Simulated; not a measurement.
# Calculated records

```
LiPtF3 (built on the sites of a database entry of KPdF3): from the cell to its p
1.0
     4.20888    0.00000    0.00000
     0.00000    4.20888    0.00000
     0.00000    0.00000    4.20888
Li Pt F
1 1 3
Direct
  0.50000 0.50000 0.50000
  0.00000 0.00000 0.00000
  0.00000 0.50000 0.00000
  0.00000 0.00000 0.50000
  0.50000 0.00000 0.00000
# method: DFT LDA, scalar-relativistic, plane waves, PAW
# program: unnamed code
# settings of one run: cutoff 420 eV, 8×8×8 k-mesh, 4×4×4 q-mesh, Methfessel-Paxton occupations, smearing width 0.2 eV
# cost: 2 runs, 12 min in all on 8 threads of Arm Neoverse N1, shared host (the runs of this entry)
# notes: The structure was built from a prototype and need not be the compound’s stable phase. The program’s warnings: vibrations at or below zero. With no gap, or one that is small against the smearing, the frequencies hang on the k mesh and the smearing, most of all near Kohn anomalies. Spin-orbit coupling is left out, which can matter for the heavy elements here. The starting cell was built on a prototype and not taken from a measurement, so the phase need not exist. These are harmonic frequencies at zero temperature: anharmonic shifts, linewidths and thermal expansion are left out.
# space group (within 0.01 Å): Pm-3m
# volume per atom: 14.9 Å³
# electronic character: no gap on this mesh
# highest optical mode at the zone centre (no LO-TO term): 510 cm⁻¹
# lowest optical zone-centre mode: -220 cm⁻¹
# lowest mode on the q mesh (acoustic modes at Γ apart): -225 cm⁻¹
# highest frequency on the path or at a solved wavevector: 510 cm⁻¹
# imaginary modes on the 4×4×4 q mesh: yes
```

[Logs are printed without paths, hosts, clocks, repeated set-up lines and the standing remarks that a program may print on its own settings, such as how far it seeks lower states.]

[Hosts, paths, dates, database ids (printed as entryN), source tags and the programs' standing remarks are cut or masked in the printed files.]
